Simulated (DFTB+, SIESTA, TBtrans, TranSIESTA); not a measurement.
**benzoquinonedithiolate between two C chains (relaxed at zero bias, lead layers held): electron transport**

Aim: how much does the transmission of benzoquinonedithiolate between two C chains (relaxed at zero bias, lead layers held) hang on the level of theory, and what does each level cost? The current runs along the third cell vector; the first and last atoms are layers of the leads.

Program: SIESTA 5.4.2, TranSIESTA 5.4.2, TBtrans 5.4.2, DFTB+ 25.1 with libNEGF and DFTB+ 25.1. Level of theory: PBE, numerical atomic orbitals (DZP), PseudoDojo norm-conserving files converted to PSML; other levels are named step by step, in the first sound run; inputs show where later runs differ. Results are calculated unless marked as measured.

Most raw output is cut from this account.

### Step 1. The starting structure

The cell holds 28 atoms: 22 C, 2 S, 2 H and 2 O. Its edges and angles: a = 11.724 Å, b = 9.000 Å, c = 28.250 Å, α = 90.0°, β = 90.0°, γ = 90.0°. Regions: left electrode layer, 6 atoms (6 C); scattering region, 16 atoms (10 C, 2 S, 2 H and 2 O); right electrode layer, 6 atoms (6 C). Vacuum lies along a and b. The structure's axis is c.

### Step 2. Relaxing the channel

Contact distances set the coupling to the leads, so they are relaxed before any transport step; the lead layers are held so that they stay copies of the electrode cell.

RELAX.fdf reads:

```
SystemLabel RELAX
NumberOfAtoms 28
NumberOfSpecies 4
%block ChemicalSpeciesLabel
  1 6 C
  2 16 S
  3 1 H
  4 8 O
%endblock ChemicalSpeciesLabel
LatticeConstant 1.0 Ang
%block LatticeVectors
  11.724386 0.000000 0.000000
  0.000000 9.000000 0.000000
  0.000000 0.000000 28.249898
%endblock LatticeVectors
AtomicCoordinatesFormat Ang
%block AtomicCoordinatesAndAtomicSpecies
  5.862193 4.500000 0.640000 1
  5.862193 4.500000 1.920000 1
  5.862193 4.500000 3.200000 1
  5.862193 4.500000 4.480000 1
  5.862193 4.500000 5.760000 1
  5.862193 4.500000 7.040000 1
  5.862193 4.500000 8.320000 1
  5.862193 4.500000 9.600000 1
  4.944187 4.499994 11.089887 2
  7.579634 4.499994 12.298289 3
  5.493611 4.499993 12.733196 1
  6.793086 4.499993 13.044604 1
  3.250001 4.499995 13.592814 4
  4.456688 4.499994 13.806409 1
  7.267700 4.499995 14.443489 1
  8.474386 4.499994 14.657084 4
  4.931302 4.499995 15.205293 1
  6.230776 4.499997 15.516702 1
  4.144754 4.499996 15.951609 3
  6.780200 4.500001 17.160011 2
  5.862193 4.500000 18.649898 1
  5.862193 4.500000 19.929898 1
  5.862193 4.500000 21.209898 1
  5.862193 4.500000 22.489898 1
  5.862193 4.500000 23.769898 1
  5.862193 4.500000 25.049898 1
  5.862193 4.500000 26.329898 1
  5.862193 4.500000 27.609898 1
%endblock AtomicCoordinatesAndAtomicSpecies
XC.Functional GGA
XC.Authors PBE
PAO.BasisSize DZP
PAO.EnergyShift 0.01 Ry
PAO.SplitNorm 0.15
Mesh.Cutoff 300 Ry
ElectronicTemperature 800 K
Spin non-polarized
MaxSCFIterations 100
SCF.MustConverge false
SCF.DM.Tolerance 0.0002
SCF.H.Tolerance 0.002 eV
SCF.Mixer.Method Pulay
SCF.Mixer.Weight 0.1
SCF.Mixer.History 10
WriteMullikenPop 1
%block kgrid.MonkhorstPack
  1 0 0 0.0
  0 1 0 0.0
  0 0 4 0.0
%endblock kgrid.MonkhorstPack
MD.TypeOfRun Broyden
MD.Steps 40
MD.MaxForceTol 0.05 eV/Ang
MD.MaxDispl 0.15 Ang
Geometry.Must.Converge false
WriteForces true
WriteMDXmol true
%block Geometry.Constraints
  atom [1 -- 6]
  atom [23 -- 28]
%endblock Geometry.Constraints
```

Launch:

```sh
$ OMP_NUM_THREADS=1 mpirun -n 2 siesta RELAX.fdf > relax.out
```

The job ended after 6.4 min (2 MPI ranks of Intel Xeon Platinum 8375C at 2.90GHz (Ice Lake), shared host; peak memory 0.97 GiB).

The steps of the relaxation:

```
step  energy less that of the first step (eV)
   1                                   0.0000
   2                                  -0.8500
   3                                  -1.0052
   4                                  -1.2457
   5                                  -1.3414
   6                                  -1.3875
   7                                  -1.4083
   8                                  -1.4656
   9                                  -1.4847
  10                                  -1.5102
  11                                  -1.5718
  12                                  -1.5931
  13                                  -1.6084
  14                                  -1.6157
  15                                  -1.6209
  16                                  -1.6222
```

The atoms that moved most (Å):

```
atom      dx     dy      dz  length
 S20   0.246  0.000   0.009   0.246
  S9  -0.246  0.000  -0.009   0.246
  C8  -0.204  0.000   0.083   0.220
 C21   0.204  0.000  -0.083   0.220
 O13   0.023  0.000  -0.200   0.202
 O16  -0.023  0.000   0.200   0.202
 H19  -0.139  0.000  -0.046   0.146
 H10   0.139  0.000   0.046   0.146
```

The relaxed structure:

```xyz
28
Lattice="11.7244 0.0000 0.0000 0.0000 9.0000 0.0000 0.0000 0.0000 28.2499" Properties=species:S:1:pos:R:3
C     5.8622    4.5000    0.6400
C     5.8622    4.5000    1.9200
C     5.8622    4.5000    3.2000
C     5.8622    4.5000    4.4800
C     5.8622    4.5000    5.7600
C     5.8622    4.5000    7.0400
C     5.7489    4.5000    8.3965
C     5.6585    4.5000    9.6833
S     4.6980    4.5000   11.0804
H     7.7188    4.5000   12.3439
C     5.5544    4.5000   12.6725
C     6.8750    4.5000   13.0642
O     3.2728    4.5000   13.3926
C     4.4654    4.5000   13.7409
C     7.2589    4.5000   14.5090
O     8.4516    4.5000   14.8573
C     4.8494    4.5000   15.1857
C     6.1699    4.5000   15.5773
H     4.0056    4.5000   15.9060
S     7.0264    4.5000   17.1695
C     6.0659    4.5000   18.5667
C     5.9755    4.5000   19.8533
C     5.8622    4.5000   21.2099
C     5.8622    4.5000   22.4899
C     5.8622    4.5000   23.7699
C     5.8622    4.5000   25.0499
C     5.8622    4.5000   26.3299
C     5.8622    4.5000   27.6099
```

Numbers from this step:

| Quantity | Value |
| --- | --- |
| free energy | -5104.2937 eV |
| Fermi energy | -4.724 eV |
| orbitals | 348 |
| largest force component on a free atom | 0.03965 eV/Å |
| geometry steps | 17 |

The path lists 16 of the run's 17 geometries; the energy of the last one is missing from the table. From the first geometry to the last the energy changes by -1.62 eV.

### Step 3. Bulk run of the lead

This step: PBE, numerical atomic orbitals (DZP), PseudoDojo norm-conserving files converted to PSML; periodic bulk run (SIESTA 5.4.2).

System of this step: principal layer of the lead. The cell holds 6 atoms: 6 C. Its edges and angles: a = 11.724 Å, b = 9.000 Å, c = 7.680 Å, α = 90.0°, β = 90.0°, γ = 90.0°. Vacuum lies along a and b. The structure's axis is c.

First the electrode alone: a periodic run of one principal layer, saved for the self-energies. Its Fermi level is the reference for all that follows.

ELEC.fdf reads:

```
SystemLabel ELEC
NumberOfAtoms 6
NumberOfSpecies 4
%block ChemicalSpeciesLabel
  1 6 C
  2 16 S
  3 1 H
  4 8 O
%endblock ChemicalSpeciesLabel
LatticeConstant 1.0 Ang
%block LatticeVectors
  11.724386 0.000000 0.000000
  0.000000 9.000000 0.000000
  0.000000 0.000000 7.680000
%endblock LatticeVectors
AtomicCoordinatesFormat Ang
%block AtomicCoordinatesAndAtomicSpecies
  5.862193 4.500000 0.640000 1
  5.862193 4.500000 1.920000 1
  5.862193 4.500000 3.200000 1
  5.862193 4.500000 4.480000 1
  5.862193 4.500000 5.760000 1
  5.862193 4.500000 7.040000 1
%endblock AtomicCoordinatesAndAtomicSpecies
XC.Functional GGA
XC.Authors PBE
PAO.BasisSize DZP
PAO.EnergyShift 0.01 Ry
PAO.SplitNorm 0.15
Mesh.Cutoff 300 Ry
ElectronicTemperature 300 K
Spin non-polarized
MaxSCFIterations 200
SCF.MustConverge true
SCF.DM.Tolerance 0.0001
SCF.H.Tolerance 0.001 eV
SCF.Mixer.Method Pulay
SCF.Mixer.Weight 0.1
SCF.Mixer.History 10
WriteMullikenPop 1
%block kgrid.MonkhorstPack
  1 0 0 0.0
  0 1 0 0.0
  0 0 40 0.0
%endblock kgrid.MonkhorstPack
Diag.ParallelOverK true
TS.HS.Save true
TS.DE.Save true
```

Launch:

```sh
$ OMP_NUM_THREADS=1 mpirun -n 2 siesta ELEC.fdf > dzp.lead.out
```

The job ended after 8.2 s (2 MPI ranks; peak memory 0.5 GiB).

This step gave:

- free energy: -974.2670 eV
- Fermi energy: -4.829 eV
- orbitals: 78
- largest coupling past the next principal layer: 0 eV

SIESTA lists orbital radii in bohr. The longest on the lead's atoms, 5.44 bohr, is 2.88 Å, so two such orbitals overlap up to 5.75 Å; the nearest atoms of layers two apart are 8.96 Å apart. The projectors of the pseudopotentials let the Hamiltonian reach a little farther than the overlap.

The open system couples each principal layer to its neighbours alone. The stored Hamiltonian has no element past the next layer.

### Step 4. The junction at zero bias

This step: PBE, numerical atomic orbitals (DZP), PseudoDojo norm-conserving files converted to PSML; open system by non-equilibrium Green functions (TranSIESTA 5.4.2).

System of this step: benzoquinonedithiolate between two C chains as built, then relaxed. The cell holds 28 atoms: 22 C, 2 S, 2 H and 2 O. Its edges and angles: a = 11.724 Å, b = 9.000 Å, c = 28.250 Å, α = 90.0°, β = 90.0°, γ = 90.0°. Regions: left electrode layer, 6 atoms (6 C); scattering region, 16 atoms (10 C, 2 S, 2 H and 2 O); right electrode layer, 6 atoms (6 C). Vacuum lies along a and b. The structure's axis is c.

The scattering region is made self-consistent with the leads attached; the density comes from a contour in the complex plane, and the charge is free to flow in or out.

DEV.fdf reads:

```
SystemLabel DEV
NumberOfAtoms 28
NumberOfSpecies 4
%block ChemicalSpeciesLabel
  1 6 C
  2 16 S
  3 1 H
  4 8 O
%endblock ChemicalSpeciesLabel
LatticeConstant 1.0 Ang
%block LatticeVectors
  11.724386 0.000000 0.000000
  0.000000 9.000000 0.000000
  0.000000 0.000000 28.249898
%endblock LatticeVectors
AtomicCoordinatesFormat Ang
%block AtomicCoordinatesAndAtomicSpecies
  5.862193 4.500000 0.640000 1
  5.862193 4.500000 1.920000 1
  5.862193 4.500000 3.200000 1
  5.862193 4.500000 4.480000 1
  5.862193 4.500000 5.760000 1
  5.862193 4.500000 7.040000 1
  5.748912 4.499999 8.396525 1
  5.658521 4.499997 9.683265 1
  4.698009 4.499995 11.080398 2
  7.718759 4.499994 12.343942 3
  5.554449 4.499995 12.672541 1
  6.874952 4.499995 13.064197 1
  3.272815 4.499997 13.392577 4
  4.465449 4.499996 13.740945 1
  7.258948 4.499996 14.508954 1
  8.451563 4.499998 14.857317 4
  4.849437 4.499996 15.185697 1
  6.169935 4.499997 15.577346 1
  4.005629 4.499996 15.905952 3
  7.026382 4.499999 17.169497 2
  6.065857 4.499999 18.566675 1
  5.975476 4.500000 19.853337 1
  5.862193 4.500000 21.209898 1
  5.862193 4.500000 22.489898 1
  5.862193 4.500000 23.769898 1
  5.862193 4.500000 25.049898 1
  5.862193 4.500000 26.329898 1
  5.862193 4.500000 27.609898 1
%endblock AtomicCoordinatesAndAtomicSpecies
XC.Functional GGA
XC.Authors PBE
PAO.BasisSize DZP
PAO.EnergyShift 0.01 Ry
PAO.SplitNorm 0.15
Mesh.Cutoff 300 Ry
ElectronicTemperature 300 K
Spin non-polarized
MaxSCFIterations 200
SCF.MustConverge true
SCF.DM.Tolerance 0.002
SCF.H.Tolerance 0.03 eV
TS.SCF.DM.Tolerance 0.0001
TS.SCF.H.Tolerance 2.205e-04 Ry
SCF.Mixer.Method Pulay
SCF.Mixer.Weight 0.1
SCF.Mixer.History 10
WriteMullikenPop 1
%block kgrid.MonkhorstPack
  1 0 0 0.0
  0 1 0 0.0
  0 0 6 0.0
%endblock kgrid.MonkhorstPack
%block TS.Elecs
  Left
  Right
%endblock TS.Elecs
%block TS.Elec.Left
  HS ELEC.TSHS
  DM-init bulk
  chemical-potential Left
  semi-inf-direction -A3
  electrode-position 1
  bulk true
  Eta 0.0001 eV
  Out-of-core true
  tbt.Out-of-core false
%endblock TS.Elec.Left
%block TS.Elec.Right
  HS ELEC.TSHS
  DM-init bulk
  chemical-potential Right
  semi-inf-direction +A3
  electrode-position end -1
  bulk true
  Eta 0.0001 eV
  Out-of-core true
  tbt.Out-of-core false
%endblock TS.Elec.Right
%block TS.ChemPots
  Left
  Right
%endblock TS.ChemPots
%block TS.ChemPot.Left
  mu V/2
  contour.eq
    begin
      C-Left
      T-Left
    end
%endblock TS.ChemPot.Left
%block TS.Contour.C-Left
  part circle
  from -40.0 eV + V/2 to -10 kT + V/2
  points 25
  method g-legendre
%endblock TS.Contour.C-Left
%block TS.Contour.T-Left
  part tail
  from prev to inf
  points 10
  method g-fermi
%endblock TS.Contour.T-Left
%block TS.ChemPot.Right
  mu -V/2
  contour.eq
    begin
      C-Right
      T-Right
    end
%endblock TS.ChemPot.Right
%block TS.Contour.C-Right
  part circle
  from -40.0 eV - V/2 to -10 kT - V/2
  points 25
  method g-legendre
%endblock TS.Contour.C-Right
%block TS.Contour.T-Right
  part tail
  from prev to inf
  points 10
  method g-fermi
%endblock TS.Contour.T-Right
TS.Elecs.Neglect.Principal true
TS.Contours.Eq.Pole 2.5 eV
%block TS.Contours.nEq
  neq
%endblock TS.Contours.nEq
%block TS.Contour.nEq.neq
  part line
  from -|V|/2 - 5 kT to |V|/2 + 5 kT
  delta 0.02 eV
  method mid-rule
%endblock TS.Contour.nEq.neq
SaveElectrostaticPotential true
DM.UseSaveDM true
SolutionMethod transiesta
TS.Voltage 0 eV
TS.SCF.dQ.Converge false
TS.Contours.nEq.Eta 0.005 eV
```

Launch:

```sh
$ OMP_NUM_THREADS=1 mpirun -n 2 siesta DEV.fdf > dzp.scf0.out
```

Run time: 78 s. Hardware: 2 MPI ranks; peak memory 0.96 GiB.

This step gave:

```yaml
orbitals: 348
excess_charge_of_the_open_region: -0.0637 e
```

The open region is not held to a fixed charge; it ends 0.064 electron under neutrality, which can shift levels.

### Step 5. Transmission at zero bias, case PBE, DZP

This step: PBE, numerical atomic orbitals (DZP), PseudoDojo norm-conserving files converted to PSML; open system by non-equilibrium Green functions (TBtrans 5.4.2).

With the Hamiltonian fixed, the transmission follows on an energy grid along the real axis; no further self-consistency is needed.

TBT.fdf reads:

```
TS.Voltage 0 eV
%block TBT.k
  1 0 0 0.0
  0 1 0 0.0
  0 0 1 0.0
%endblock TBT.k
%block TBT.Contour.line
  from -2.0125 eV to 2.0125 eV
  delta 0.025 eV
  method mid-rule
%endblock TBT.Contour.line
TBT.T.Bulk true
TBT.DOS.Gf true
TBT.T.Eig 3
TBT.Elecs.Eta 0.0001 eV
TBT.DOS.A true
TBT.Current.Orb true
%include DEV.fdf
```

Launch:

```sh
$ OMP_NUM_THREADS=1 mpirun -n 2 tbtrans TBT.fdf > dzp.tbt0.out
```

Wall time 4.4 s (2 MPI ranks); peak memory 0.19 GiB.

Numbers from this step:

```yaml
transmission_at_the_fermi_level: 0.02647
open_channels_of_the_lead: 2.000
conductance: 0.02969 G₀
thermopower: -71.80 μV/K
```

One spin. The transmission by energy, zero at the Fermi level:

energy (eV), transmission and a bar:
```
   -2.000       0.54 ############
   -1.900       0.54 ############
   -1.800       0.47 ##########
   -1.725       1.36 ##############################
   -1.700       1.21 ###########################
   -1.600       1.24 ###########################
   -1.550       1.29 #############################
   -1.500       1.21 ###########################
   -1.400       0.78 #################
   -1.300       0.45 ##########
   -1.200       0.28 ######
   -1.100       0.19 ####
   -1.000       0.13 ###
   -0.900       0.09 ##
   -0.800       0.06 #
   -0.700       0.05 #
   -0.600       0.03 #
   -0.500       0.02 
   -0.400       0.01 
   -0.300       0.01 
   -0.200       0.01 
   -0.100       0.01 
    0.000       0.03 
    0.100       0.07 #
    0.200       0.21 ####
    0.300       0.66 ##############
    0.375       1.00 ######################
    0.400       0.97 #####################
    0.500       0.56 ############
    0.600       0.33 #######
    0.700       0.22 #####
    0.800       0.17 ####
    0.900       0.14 ###
    1.000       0.12 ##
    1.100       0.11 ##
    1.200       0.10 ##
    1.300       0.10 ##
    1.400       0.10 ##
    1.500       0.10 ##
    1.600       0.10 ##
    1.700       0.11 ##
    1.800       0.12 ##
    1.900       0.13 ###
    2.000       0.15 ###
```

Mulliken DOS an atom, one spin over height of the atomic layer and energy from the Fermi level.

Ten even steps from '_' (0.00 states/eV) to '@' (1.46 states/eV), each cell a mean:
```
________________________
________________________
________________________
________________________
________________________
________________________
________________________
________________________
________......__________
________....::..________
__..________________..__
__..________________..__
__..________________..__
__..________________..__
__..________________..__
__..________________..__
____..____________..____
____..____________..____
..__..__..__..____..__..
..__..__::__::____..__..
____....@@..@@::__..____
____..__..________..____
```
Columns: height of the atomic layer (Å) from 8.40 to 19.9 (not evenly spaced); rows upwards: energy from the Fermi level (eV) from -2 to 2.

One spin. The open channels of the lead stays at 2.00 for energy from -2 to 2 eV.

The density of states, device has structure finer than the step of the table below, so its rows give means over 0.1 eV, whole bins alone (the curve runs from -2 to 2 eV). Peaks (eV: height): -1.75: 18.7, 0.35: 3.29.

One spin; device region. The density of states, device by energy, zero at the Fermi level; means over each step:

```
energy (eV)  density of states, device (states/eV)
       -1.9                                   1.95
       -1.8                                   6.00
       -1.7                                   7.03
       -1.6                                   3.17
       -1.5                                   3.22
       -1.4                                   2.55
       -1.3                                   1.90
       -1.2                                   1.53
       -1.1                                   1.30
       -1.0                                   1.15
       -0.9                                   1.04
       -0.8                                  0.953
       -0.7                                  0.886
       -0.6                                  0.833
       -0.5                                  0.791
       -0.4                                  0.762
       -0.3                                  0.746
       -0.2                                  0.746
       -0.1                                  0.772
        0.0                                  0.846
        0.1                                   1.03
        0.2                                   1.54
        0.3                                   2.70
        0.4                                   2.93
        0.5                                   1.71
        0.6                                   1.08
        0.7                                  0.828
        0.8                                  0.714
        0.9                                  0.655
        1.0                                  0.622
        1.1                                  0.605
        1.2                                  0.596
        1.3                                  0.594
        1.4                                  0.597
        1.5                                  0.603
        1.6                                  0.614
        1.7                                  0.629
        1.8                                  0.648
        1.9                                  0.672
```

Table of eigenchannel transmission by energy, zero at the Fermi level:

```
energy (eV)  channel 1  channel 2
     -2.000      0.451     0.0862
     -1.800      0.412     0.0550
     -1.600      0.923      0.322
     -1.400      0.560      0.215
     -1.200      0.156      0.127
     -1.000     0.0688     0.0614
     -0.800     0.0338     0.0308
     -0.600     0.0179     0.0137
     -0.400     0.0115    0.00282
     -0.200    0.00794     4.8e-4
      0.000     0.0207    0.00579
      0.200      0.205    0.00441
      0.400      0.966    0.00348
      0.600      0.323    0.00284
      0.800      0.164    0.00237
      1.000      0.116    0.00203
      1.200     0.0979    0.00177
      1.400     0.0937    0.00157
      1.600     0.0992    0.00143
      1.800      0.115    0.00131
      2.000      0.148    0.00123
```

The conductance is 0.0297 G0. That is a thermal mean; T at the Fermi level itself gives 0.0265 G0. The largest eigenchannels at the Fermi level pass 0.021 and 0.0058. The thermopower is negative, since T(E) rises through the Fermi level. By hand: With G0 = 2e²/h = 77.48 µS, G = 0.0297 × 77.48 µS = 2.30 µS, a resistance of 435 kΩ. Mott's formula S = −(π²k²T/3e) d ln T/dE has the factor 7.33 µV/K × eV at 300 K; T(−0.05 eV) = 0.01726 and T(+0.05 eV) = 0.04236 give a slope of 8.98 per eV and S ≈ -65.8 µV/K, against -71.8 from the full integral. The shot noise follows from the channels: F = ΣT(1 − T)/ΣT = 0.0260 / 0.0265 = 0.98.

### Step 6. Self-consistent junction, 0 V

This step: PBE, numerical atomic orbitals (SZ), PseudoDojo norm-conserving files converted to PSML; open system by non-equilibrium Green functions (TranSIESTA 5.4.2).

Changed here: basis SZ. A smaller basis is cheaper as a rule and a larger one more complete; the conductance shows what that is worth. The electrode was run again at this level first.

Changes to DEV.fdf since step 4:

```diff
@@ -48,3 +48,3 @@
 XC.Authors PBE
-PAO.BasisSize DZP
+PAO.BasisSize SZ
 PAO.EnergyShift 0.01 Ry
```

Launch:

```sh
$ OMP_NUM_THREADS=1 mpirun -n 2 siesta DEV.fdf > szp.scf0.out
```

Run time: 29 s. Hardware: 2 MPI ranks; peak memory 0.74 GiB.

The run finished with changed settings (basis = "SZ"); it serves as a test.

The cycle met its tolerances with 0.34 electrons missing, so this case is not a sound solution and its transmission is not used. The charge balance is the check that shows it.

The two runs compared:

```
                            quantity  this run  sound run  difference
                            orbitals       106        348        -242
excess charge of the open region (e)    -0.338    -0.0637      -0.274
```

One result that differs is the excess charge of the open region, -0.338 e against -0.0637 e.

(Continued in part 2 of 3.)

[Logs are printed without paths, hosts, clocks, repeated set-up lines and the standing remarks that a program may print on its own settings, such as how far it seeks lower states.]

[Hosts, paths, dates, database ids (printed as entryN), source tags and the programs' standing remarks are cut or masked in the printed files.]
